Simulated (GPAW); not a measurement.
# Work function of CO/Ru(0001) at several levels, part 2 of 2

How far do functional and basis move the work function of CO/Ru(0001)?

GPAW 26.7.0; GPAW, PAW setups; slab in vacuum, relaxation (the session's first sound run).

So far, upper work function (eV): step 2 (relaxing the atoms, PBE, GPAW) 7.39; step 5 (self-consistent run: xc = "vdW-DF2", GPAW, PAW setups, GPAW) 7.91; step 6 (self-consistent run: xc = "revPBE") 7.25; step 7 (self-consistent run: xc = "RPBE") 7.24; step 8 (OptPBE vdW: xc = "optPBE-vdW", GPAW, PAW setups, GPAW) 7.64.

## Step 9: Real-space grid: mode = "fd"

A real-space grid is a second complete basis, so it checks the plane-wave result.

run.py

```python
import json
import numpy as np
from ase import Atoms
from gpaw import GPAW

slab = Atoms(
    ['Ru', 'Ru', 'Ru', 'Ru', 'C', 'O'],
    positions=[
        [2.70000, 1.55885, 7.00000],
        [0.00000, 0.00000, 9.13840],
        [2.70000, 1.56624, 11.25471],
        [0.00000, 0.04959, 13.47784],
        [1.35000, 0.02100, 15.04997],
        [1.35000, -0.00125, 16.21841]],
    cell=[[2.7, 0.0, 0.0], [1.35, 2.33827, 0.0], [0.0, 0.0, 23.33756]],
    pbc=[True, True, False])

slab.calc = GPAW(mode='fd', h=0.18, xc='PBE', kpts={'size': (13, 13, 1), 'gamma': True},
                 occupations={'name': 'fermi-dirac', 'width': 0.1}, nbands='160%',
                 convergence={'density': 1e-05}, maxiter=200,
                 poissonsolver={'dipolelayer': 'xy'},
                 symmetry={'tolerance': 1e-3}, txt='slab.txt')
result = {}
energy = slab.get_potential_energy()
fermi = slab.calc.get_fermi_level()
v = slab.calc.get_electrostatic_potential().mean((0, 1)) - fermi
n = slab.calc.get_pseudo_density().mean((0, 1))
L = slab.cell[2, 2]
z = np.arange(len(v)) * L / len(v)
low, high = slab.positions[:, 2].min(), slab.positions[:, 2].max()
below, above = np.interp([low - 4.8, high + 4.8], z, v)
slopes = [np.interp(x, z, np.gradient(v, z)) for x in (low - 4.8, high + 4.8)]
eps = np.array([[slab.calc.get_eigenvalues(k, s) for k in range(len(slab.calc.get_ibz_k_points()))]
                for s in range(slab.calc.get_number_of_spins())]) - fermi
top, bottom = eps[eps < 0].max(), eps[eps > 0].min()
dipole = slab.get_dipole_moment()[2]
print(f'energy {energy:.4f} eV, Fermi level {fermi:.4f} eV, dipole {dipole:.5f} e A')
print(f'potential 4.8 A off the faces, from the Fermi level: lower {below:.4f} eV, upper {above:.4f} eV')
print(f'slope of the potential there: lower {slopes[0]:.5f}, upper {slopes[1]:.5f} eV/A')
print(f'nearest levels on the mesh: {top:.4f} and {bottom:.4f} eV')
print('magnetic moment', round(slab.get_magnetic_moment(), 3))
result.update(energy=energy, fermi=fermi, dipole=dipole, below=below, above=above, slopes=slopes, edges=[top, bottom],
              z=z.tolist(), v=v.tolist(), n=n.tolist(), positions=slab.positions.tolist(),
              forces=slab.get_forces(apply_constraint=False).tolist(), moments=slab.get_magnetic_moments().tolist())
json.dump(result, open('result.json', 'w'))
```

Command:

```bash
> OMP_NUM_THREADS=1 OPENBLAS_NUM_THREADS=1 python run.py
```

Wall time 18 min (1 thread of Arm Neoverse V1, shared host); peak memory 1.2 GiB.

This step gave:

| Item | Value |
| --- | --- |
| dipole along the normal | -0.08482 e·Å |
| levels nearest the Fermi level on the mesh | -0.01228, 0.005754 eV from the Fermi level |
| upper work function | 7.445 eV |
| lower work function | 5.013 eV |

Electrostatic potential energy of an electron (without an applied field's), less the Fermi level, planar mean against z:

```tsv
z (Å)	electrostatic potential energy of an electron (without an applied field's), less the Fermi level, planar mean (eV)
0.0	6.23
0.5	5.01
1.0	5.01
1.5	5.01
2.0	5.01
2.5	5.01
3.0	5.01
3.5	5.01
4.0	4.98
4.5	4.90
5.0	4.61
5.5	3.59
6.0	-0.0682
6.5	-12.8
7.0	-27.9
7.5	-13.1
8.0	-2.02
8.5	-8.56
9.0	-26.7
9.5	-19.1
10.0	-3.65
10.5	-5.45
11.0	-23.1
11.5	-23.4
12.0	-5.43
12.5	-1.70
13.0	-14.0
13.5	-28.4
14.0	-12.8
14.5	-3.97
15.0	-13.8
15.5	-3.24
16.0	-6.81
16.5	-2.65
17.0	6.13
17.5	7.29
18.0	7.42
18.5	7.44
19.0	7.44
19.5	7.44
20.0	7.44
20.5	7.44
21.0	7.44
21.5	7.44
22.0	7.44
22.5	7.44
23.0	7.44
```

The upper face's work function is 7.445 eV, against 7.392 eV in the first plane-wave PBE run at this geometry.

## Step 10: Atomic orbitals: mode = "lcao"

Atom-centred orbitals end a few angstrom from the surface, which tests how much the density's tail matters.

Edit run.py of step 9 so:

```diff
@@ -17,4 +17,4 @@
 
-slab.calc = GPAW(mode='fd', h=0.18, xc='PBE', kpts={'size': (13, 13, 1), 'gamma': True},
-                 occupations={'name': 'fermi-dirac', 'width': 0.1}, nbands='160%',
+slab.calc = GPAW(mode='lcao', basis='dzp', h=0.18, xc='PBE', kpts={'size': (13, 13, 1), 'gamma': True},
+                 occupations={'name': 'fermi-dirac', 'width': 0.1}, nbands='120%',
                  convergence={'density': 1e-05}, maxiter=200,
```

The job ended after 51 min (1 thread; peak memory 0.46 GiB).

This step gave:

- dipole along the normal: -0.07919 e·Å
- levels nearest the Fermi level on the mesh: -0.01701, 0.007378 eV from the Fermi level
- upper work function: 7.304 eV
- lower work function: 5.034 eV

The upper face's work function is 7.304 eV, against 7.392 eV in the first plane-wave PBE run at this geometry.

## Step 11: All levels side by side

Times are for 1 thread of Arm Neoverse V1, shared host. The runs compared:

```tsv
no.	run	upper work function (eV)	lower work function (eV)	time	memory (GiB)
1	pw	7.392	5.018	7.3 min	0.4
2	LDA	7.772	5.377	6.8 min	0.4
3	vdW DF2	7.906	5.336	8.6 min	0.53
4	revPBE	7.247	4.875	7.2 min	0.4
5	RPBE	7.238	4.850	7 min	0.4
6	optPBE vdW	7.645	5.192	7.6 min	0.53
7	fd	7.445	5.013	18 min	1.2
8	lcao	7.304	5.034	51 min	0.46
```

## Step 12: Side by side

Results and costs are gathered.

This step: comparison of work functions, dipole and cost (GPAW 26.7.0).

Ladder, by row:

```tsv
step	code	work function, upper (eV)	work function, lower (eV)	dipole (e Å)	wall time (s)	peak memory (GiB)	threads
pw	GPAW	7.392	5.018	-0.08354	438.7	0.4	1
LDA	GPAW	7.772	5.377	-0.08427	408.7	0.4	1
vdW-DF2	GPAW	7.906	5.336	-0.09036	514.7	0.53	1
revPBE	GPAW	7.247	4.875	-0.08346	429.6	0.4	1
RPBE	GPAW	7.238	4.851	-0.08401	419.4	0.4	1
optPBE-vdW	GPAW	7.645	5.192	-0.08631	455	0.53	1
fd	GPAW	7.445	5.013	-0.08482	1095	1.23	1
lcao	GPAW	7.304	5.034	-0.07919	3038	0.46	1
```

## Step 13: Results

- work function, upper and lower face: 7.392 and 5.018 eV
- dipole along the normal: -0.0835 e Å

With plane waves and PBE the work function is 7.39 eV on the upper face and 5.02 eV on the lower. The two faces differ by 2.4 eV, the step that the slab's dipole makes (e p/(ε0 A) gives 2.4 eV), so the dipole layer is needed. Over the sound runs of the table the upper face's work function spans 7.238 (RPBE) to 7.906 eV (vdW-DF2). The cell of 6.31 Å² holds one CO, started on one chosen site; other sites and coverages weren't tried. The in-plane lattice was kept as typed, which isn't the functional's own and leaves some strain; spin-orbit coupling and temperature are left out.

[Logs are printed without paths, hosts, clocks, repeated set-up lines and the standing remarks that a program may print on its own settings, such as how far it seeks lower states.]

[Hosts, paths, dates, database ids (printed as entryN), source tags and the programs' standing remarks are cut or masked in the printed files.]
